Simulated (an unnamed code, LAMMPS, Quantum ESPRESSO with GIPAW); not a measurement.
# 17O and 177Hf NMR of a model of amorphous hafnia, part 2 of 3

LAMMPS, the unnamed code and Quantum ESPRESSO with GIPAW; PBE.

So far: Melt and quench; DFT relaxation.

**3. Field gradients**

Quadrupolar couplings follow from the ground-state density, with its shape near the nuclei restored by PAW, so they come from a single point.

This step: DFT, PBE, plane waves, PAW, scalar-relativistic, field gradients; PAW set soft_1, on the relaxed atoms.

File input.yaml:

```yaml
crystal:
  lattice:
    - [7.90736551, 0.54264379, -0.02312106]
    - [0.54264379, 7.53403102, 0.04291087]
    - [-0.02312106, 0.04291087, 7.16612294]
  atoms:
    - { symbol: Hf, position: [0.9925377, 0.79900474, 0.04316715] }
    - { symbol: Hf, position: [0.3363831, 0.38069077, 0.05284393] }
[... 25 atom lines left out ...]
    - { symbol: O, position: [0.79442327, 0.26424256, 0.85266982] }
    - { symbol: O, position: [0.27917277, 0.31688293, 0.31774123] }
    - { symbol: O, position: [0.51087498, 0.58388007, 0.53327999] }
    - { symbol: O, position: [0.17397634, 0.66311647, 0.55496221] }
    - { symbol: O, position: [0.70331044, 0.86789669, 0.05465759] }
    - { symbol: O, position: [0.7393575, 0.86378004, 0.52945884] }
  symmetry: { detect: false }
kpoints:
  mp_grid: { grid: [2, 2, 2] }
scf:
  occupations: { method: fixed }
hamiltonian:
  xc: pbe
  pseudopotentials: { kind: paw, frozen_core: stored, paw: { folder: soft_1 } }
output:
  forces: true
  stress: true
  efg: { quadrupole_moments_barn: { Hf: 3.365, O: -0.02558 } }
  write_density: true
  write_potential: true
  elf: true
  volumetric_format: npy
```

Started as:

```
> dft run input.yaml --threads 4 --pin off --max-ram 16384MiB --backend cpu --events-out ev --progress --plain --runs-dir out
```

The log of the run:

```text
[... set-up, SCF cycles and energies left out ...]
--- PAW observables at the nuclei: V_zz in 10²¹ V/m², potentials from the cell's mean, atoms counted from 1 ---
  atom   1  Hf V_zz =    -7.369318   η = 0.9533   by run symmetry: not_imposed   C_q = -599.6071 MHz
            electrostatic potential = -14182.107215 V   contact ρ = none
  atom   2  Hf V_zz =   +22.206802   η = 0.7087   by run symmetry: not_imposed   C_q = +1806.8639 MHz
            electrostatic potential = -14182.089631 V   contact ρ = none
  atom   3  Hf V_zz =   +15.645656   η = 0.0481   by run symmetry: not_imposed   C_q = +1273.0141 MHz
            electrostatic potential = -14182.156369 V   contact ρ = none
  atom   4  Hf V_zz =   -28.912175   η = 0.7300   by run symmetry: not_imposed   C_q = -2352.4489 MHz
            electrostatic potential = -14181.946251 V   contact ρ = none
  atom   5  Hf V_zz =   +17.557409   η = 0.6652   by run symmetry: not_imposed   C_q = +1428.5645 MHz
            electrostatic potential = -14182.279160 V   contact ρ = none
  atom   6  Hf V_zz =   -21.544107   η = 0.3592   by run symmetry: not_imposed   C_q = -1752.9436 MHz
            electrostatic potential = -14182.135586 V   contact ρ = none
  atom   7  Hf V_zz =   +18.320164   η = 0.3946   by run symmetry: not_imposed   C_q = +1490.6264 MHz
            electrostatic potential = -14182.011887 V   contact ρ = none
  atom   8  Hf V_zz =   -21.445072   η = 0.6274   by run symmetry: not_imposed   C_q = -1744.8855 MHz
            electrostatic potential = -14181.870070 V   contact ρ = none
  atom   9  Hf V_zz =   -13.134057   η = 0.8717   by run symmetry: not_imposed   C_q = -1068.6570 MHz
            electrostatic potential = -14181.804012 V   contact ρ = none
  atom  10  Hf V_zz =    +7.017783   η = 0.9400   by run symmetry: not_imposed   C_q = +571.0043 MHz
            electrostatic potential = -14181.972140 V   contact ρ = none
  atom  11  Hf V_zz =   +33.280720   η = 0.7270   by run symmetry: not_imposed   C_q = +2707.8970 MHz
            electrostatic potential = -14181.685319 V   contact ρ = none
  atom  12  O  V_zz =    -0.925464   η = 0.8111   by run symmetry: not_imposed   C_q = +0.5724 MHz
            electrostatic potential = -627.835962 V   contact ρ = none
  atom  13  O  V_zz =    -2.758723   η = 0.2857   by run symmetry: not_imposed   C_q = +1.7063 MHz
            electrostatic potential = -628.283981 V   contact ρ = none
  atom  14  O  V_zz =    -3.472858   η = 0.4968   by run symmetry: not_imposed   C_q = +2.1480 MHz
            electrostatic potential = -627.855549 V   contact ρ = none
  atom  15  O  V_zz =    +1.591362   η = 0.7637   by run symmetry: not_imposed   C_q = -0.9843 MHz
            electrostatic potential = -628.182576 V   contact ρ = none
  atom  16  O  V_zz =    -2.120438   η = 0.5635   by run symmetry: not_imposed   C_q = +1.3115 MHz
            electrostatic potential = -628.480407 V   contact ρ = none
  atom  17  O  V_zz =    -3.528695   η = 0.9872   by run symmetry: not_imposed   C_q = +2.1826 MHz
            electrostatic potential = -628.394213 V   contact ρ = none
  atom  18  O  V_zz =    -3.122454   η = 0.7396   by run symmetry: not_imposed   C_q = +1.9313 MHz
            electrostatic potential = -628.062892 V   contact ρ = none
  atom  19  O  V_zz =    -2.063220   η = 0.5814   by run symmetry: not_imposed   C_q = +1.2761 MHz
            electrostatic potential = -628.072003 V   contact ρ = none
  atom  20  O  V_zz =    -2.830646   η = 0.5270   by run symmetry: not_imposed   C_q = +1.7508 MHz
            electrostatic potential = -627.755037 V   contact ρ = none
  atom  21  O  V_zz =    -2.692929   η = 0.3842   by run symmetry: not_imposed   C_q = +1.6656 MHz
            electrostatic potential = -628.047275 V   contact ρ = none
  atom  22  O  V_zz =    +2.292874   η = 0.7053   by run symmetry: not_imposed   C_q = -1.4182 MHz
            electrostatic potential = -628.485874 V   contact ρ = none
  atom  23  O  V_zz =    -3.631993   η = 0.5550   by run symmetry: not_imposed   C_q = +2.2465 MHz
            electrostatic potential = -628.281491 V   contact ρ = none
  atom  24  O  V_zz =    +3.573203   η = 0.7007   by run symmetry: not_imposed   C_q = -2.2101 MHz
            electrostatic potential = -628.333901 V   contact ρ = none
  atom  25  O  V_zz =    -2.696903   η = 0.9112   by run symmetry: not_imposed   C_q = +1.6681 MHz
            electrostatic potential = -628.149223 V   contact ρ = none
  atom  26  O  V_zz =    -2.429811   η = 0.9320   by run symmetry: not_imposed   C_q = +1.5029 MHz
            electrostatic potential = -627.775437 V   contact ρ = none
  atom  27  O  V_zz =    +1.208232   η = 0.8939   by run symmetry: not_imposed   C_q = -0.7473 MHz
            electrostatic potential = -628.021316 V   contact ρ = none
  atom  28  O  V_zz =    -2.612473   η = 0.6208   by run symmetry: not_imposed   C_q = +1.6159 MHz
            electrostatic potential = -628.283174 V   contact ρ = none
  atom  29  O  V_zz =    -2.731646   η = 0.5652   by run symmetry: not_imposed   C_q = +1.6896 MHz
            electrostatic potential = -627.669786 V   contact ρ = none
  atom  30  O  V_zz =    -1.425107   η = 0.7836   by run symmetry: not_imposed   C_q = +0.8815 MHz
            electrostatic potential = -628.618415 V   contact ρ = none
  atom  31  O  V_zz =    +1.952026   η = 0.7096   by run symmetry: not_imposed   C_q = -1.2074 MHz
            electrostatic potential = -627.846024 V   contact ρ = none
  atom  32  O  V_zz =    -2.147189   η = 0.9714   by run symmetry: not_imposed   C_q = +1.3281 MHz
            electrostatic potential = -628.149504 V   contact ρ = none
  atom  33  O  V_zz =    -3.401528   η = 0.1093   by run symmetry: not_imposed   C_q = +2.1039 MHz
            electrostatic potential = -628.591790 V   contact ρ = none
--- Band table (eV; the first three rows and the last of 8) ---
[...]
```

Elapsed: 29 s, on 4 threads of Arm Neoverse V2, shared host; peak memory 2.3 GiB.

The largest coupling is 2707.9 MHz, on Hf11 (Hf[5]).

Valence density in the ab plane at fractional z = 0.052, with atoms of Hf and O within 0.2 Å of it. It is the smooth field of the valence electrons, not physical close to the nuclei.

Ten steps, logarithmic in the rise over the least value, from '_' (0 e/Å³) to '@' (49 e/Å³), each cell a mean:
```
____..--==--........______..::::::..________
::....::::::..::====--..__..==++==::..__..::
##==..........==##%%**::..::==++++--....==##
@@**::______..==%%@@%%--....--====::..::**@@
%%**::........--**##**--..__....::..__..++%%
++--::::--==::..::----..________________::==
......--++++==::..........________________..
______::==++==::__..::==--::________________
______..::--::..__..--++++--....--==::..____
__________..........--++++--::--**%%**--____
__________::==++==::..::--::..--##@@%%++..__
..::..__..--##@@%%==......____::++%%##==....
--====::..--##@@%%++..__________::----::....
==++++--....==****--..____________________::
--====::..__..::::::::::..________________..
..::::..__________::--++==::________________
__________________::==++++--..______________
__________________..--====::..______________
______......________..::::..________________
____..----::..______________________________
```
Columns run along a (7.9 Å), rows up along b (7.6 Å). Atoms in or near the plane, at fractional coordinates: Hf at (0.99, 0.80), Hf at (0.34, 0.38), Hf at (0.79, 0.46), Hf at (0.42, 0.82), O at (0.53, 0.54), O at (0.06, 0.31), O at (0.52, 0.16), O at (0.23, 0.65), O at (0.70, 0.87).

Electrostatic potential energy in the ab plane at fractional z = 0.052, with atoms of Hf and O within 0.2 Å of it. With pseudopotentials it is smooth inside the atoms' cores, unlike the true potential.

Values in eV, 11 rows by 16 columns, each cell a mean:
```
  2   9  -2 -11   6   1  -7  -3   8  13  -1  -9   6  12   6   0
-17 -10   9  12   5 -17 -14 -17  -8   9 -13 -25 -12   8 -11 -18
-16 -16   5   6   5  -9 -17 -18  -8   9  13   7  11  10  -9 -17
 -5   3  -1 -23 -18   6   3   2   5  12  14  13  12  12   8  -1
 13  15  12  -6  -7   9  12  -2 -23 -14   8  -2 -10  -5   7  12
 16  16  14   7  -7 -12  -4   2 -14 -11   3 -17 -13 -17  -9  10
  0  -1  10  -1 -19 -10 -19  -4  12  14   9  -8 -17 -18  -7   9
-21 -25  -4   7 -11 -17 -16   0  12  16  15  11   6   5   9  10
  7   1  11  14  10   7   8  -7 -17  -1  16  16  16  16  15  15
 15  16  16  16  16  16  16  -2 -21 -10  15  15  15  16  16  15
 15  15   4   1  14  15  14  14  12  14  14  14  14  15  15  14
```
Columns run along a (7.9 Å; values clipped at the 3rd and 97th percentile), rows up along b (7.6 Å). Atoms in or near the plane, at fractional coordinates: Hf at (0.99, 0.80), Hf at (0.34, 0.38), Hf at (0.79, 0.46), Hf at (0.42, 0.82), O at (0.53, 0.54), O at (0.06, 0.31), O at (0.52, 0.16), O at (0.23, 0.65), O at (0.70, 0.87).

**4. The SCF step for GIPAW**

The magnetic response is built on the occupied wave functions of its own program, converged tightly since errors pass straight into the currents.

A patched development version of Quantum ESPRESSO. The PAW files were made with ld1.x from the pslibrary 1.0.0 recipes, with GIPAW reconstruction switched on.

File scf.in:

```
&control
  calculation = 'scf'
  prefix = 'x'
  outdir = './tmp/'
  pseudo_dir = './'
/
&system
  ibrav = 0
  nat = 33
  ntyp = 2
  ecutwfc = 50
  ecutrho = 330
  nbnd = 132
  nosym = .true.
/
&electrons
  conv_thr = 1.0d-09
  mixing_beta = 0.7
  electron_maxstep = 100
/
ATOMIC_SPECIES
  Hf 178.490 Hf.pbe-spn-kjpaw_psl.1.0.0-gipaw.UPF
  O 15.999 O.pbe-n-kjpaw_psl.1.0.0-gipaw.UPF
CELL_PARAMETERS angstrom
  7.90736551 0.54264379 -0.02312106
  0.54264379 7.53403102 0.04291087
  -0.02312106 0.04291087 7.16612294
ATOMIC_POSITIONS crystal
  Hf 0.99253770 0.79900474 0.04316715
  Hf 0.33638310 0.38069077 0.05284393
  Hf 0.79117861 0.46206005 0.05197407
  Hf 0.04224950 0.20597193 0.33234078
  Hf 0.38034607 0.38785512 0.55251672
  Hf 0.35940017 0.82602803 0.54311135
  Hf 0.41547152 0.81837386 0.04292046
  Hf 0.67374751 1.04113829 0.79627047
  Hf 0.68029984 0.03463967 0.29665219
  Hf 0.05412210 0.17613942 0.79986256
  Hf 0.92551929 0.64130078 0.55207028
  O 0.53497446 0.54437211 0.03475259
  O 0.17210413 0.05391578 0.55434744
  O 0.46989745 0.88582116 0.77875570
  O 0.92838634 0.94941077 0.79919323
  O 0.18791600 -0.02478598 0.98745971
  O 0.90642707 0.60660424 0.25577729
  O 0.56445340 0.17635281 0.55408202
  O 0.06379782 0.30987709 0.05968851
  O 0.44304160 0.91177888 0.30175762
  O 0.95077873 0.96899454 0.26671506
  O 0.52079537 0.16180695 0.04237863
  O 0.78009864 0.27485156 0.26772300
  O 0.90284902 0.60849410 0.85000223
  O 0.97958711 0.36153705 0.56050936
  O 0.27340400 0.32737806 0.79058490
  O 0.22839413 0.64902146 0.07794407
  O 0.79442327 0.26424256 0.85266982
  O 0.27917277 0.31688293 0.31774123
  O 0.51087498 0.58388007 0.53327999
  O 0.17397634 0.66311647 0.55496221
  O 0.70331044 0.86789669 0.05465759
  O 0.73935750 0.86378004 0.52945884
K_POINTS automatic
  2 2 2 1 1 1
```

Started as:

```
> mpirun -np 4 pw.x -nk 2 -in scf.in > scf.out
```

The log of the run:

```text
bravais-lattice index     =            0
     lattice parameter (alat)  =      14.9780  a.u.
     unit-cell volume          =    2866.6062 (a.u.)^3
     number of atoms/cell      =           33
     number of atomic types    =            2
     number of electrons       =       264.00
     number of Kohn-Sham states=          132
     kinetic-energy cutoff     =      50.0000  Ry
     charge density cutoff     =     330.0000  Ry
     scf convergence threshold =      1.0E-09
     mixing beta               =       0.7000
     number of iterations used =            8  plain     mixing
     Exchange-correlation= SLA-PW-PBX-PBC
                           (   1   4   3   4   0   0   0)
[...]
Hf               12.00   178.49000     Hf( 1.00)
     O                 6.00    15.99900     O ( 1.00)

     No symmetry found
[...]
number of k points=     4
[...]
Dense  grid:   290245 G-vectors     FFT dimensions: (  90,  90,  80)

     Smooth grid:   136989 G-vectors     FFT dimensions: (  72,  72,  64)

     Initial potential from superposition of free atoms

     starting charge     263.9787, renormalised to     264.0000
     Starting wfcs are  198 randomized atomic wfcs

     Self-consistent Calculation

     iteration #  1     ecut=    50.00 Ry     beta= 0.70
     Davidson diagonalization with overlap
     ethr =  1.00E-02,  avg # of iterations =  1.0

     total energy              =   -8572.56443295 Ry
     estimated scf accuracy    <      13.35948146 Ry

     iteration #  2     ecut=    50.00 Ry     beta= 0.70
     Davidson diagonalization with overlap
     ethr =  5.06E-03,  avg # of iterations =  6.0

     total energy              =   -8577.83301411 Ry
     estimated scf accuracy    <      17.42286518 Ry

     iteration #  3     ecut=    50.00 Ry     beta= 0.70
     Davidson diagonalization with overlap
     ethr =  5.06E-03,  avg # of iterations =  2.0

     total energy              =   -8577.67799635 Ry
     estimated scf accuracy    <       3.12844217 Ry

     iteration #  4     ecut=    50.00 Ry     beta= 0.70
     Davidson diagonalization with overlap
     ethr =  1.19E-03,  avg # of iterations =  6.0

     total energy              =   -8580.41331007 Ry
     estimated scf accuracy    <       2.07582004 Ry

     iteration #  5     ecut=    50.00 Ry     beta= 0.70
     Davidson diagonalization with overlap
     ethr =  7.86E-04,  avg # of iterations =  1.0

     total energy              =   -8580.06410825 Ry
     estimated scf accuracy    <       1.07130349 Ry

     iteration #  6     ecut=    50.00 Ry     beta= 0.70
     Davidson diagonalization with overlap
     ethr =  4.06E-04,  avg # of iterations =  2.0

     total energy              =   -8580.17293709 Ry
     estimated scf accuracy    <       0.23761481 Ry

[...]
total energy              =   -8580.26591028 Ry
[...]
iteration # 36     ecut=    50.00 Ry     beta= 0.70
     Davidson diagonalization with overlap
     ethr =  6.05E-13,  avg # of iterations =  6.5

     total energy              =   -8580.26591028 Ry
     estimated scf accuracy    <          1.4E-09 Ry

     iteration # 37     ecut=    50.00 Ry     beta= 0.70
     Davidson diagonalization with overlap
     ethr =  5.40E-13,  avg # of iterations =  1.8

     total energy              =   -8580.26591028 Ry
     estimated scf accuracy    <          1.9E-09 Ry

     iteration # 38     ecut=    50.00 Ry     beta= 0.70
     Davidson diagonalization with overlap
     ethr =  5.40E-13,  avg # of iterations =  2.0

     End of self-consistent calculation
     [one-electron energies left out]

!    total energy              =   -8580.26591028 Ry
     total all-electron energy =   -335043.278507 Ry
     estimated scf accuracy    <          8.2E-10 Ry

     The total energy is the sum of the following terms:
     one-electron contribution =    -508.84605177 Ry
     hartree contribution      =     409.94320137 Ry
     xc contribution           =    -621.38578185 Ry
     ewald contribution        =   -1332.86403655 Ry
     one-center paw contrib.   =   -6527.11324149 Ry

     convergence has been achieved in  38 iterations
[...]
JOB DONE.
```

[end of part 2 of 3]

[Banner, clock, file and message-heading lines were taken out of the pw.x and gipaw.x logs.]

[Logs are printed without paths, hosts, clocks, repeated set-up lines and the standing remarks that a program may print on its own settings, such as how far it seeks lower states.]

[Hosts, paths, dates, database ids (printed as entryN), source tags and the programs' standing remarks are cut or masked in the printed files.]

[Where a shifted k mesh is named, it is that of the shielding runs; field gradients and relaxations by the unnamed code can have run on the unshifted mesh.]

[This study's Quantum ESPRESSO runs used a patched development version (8.0dev).]
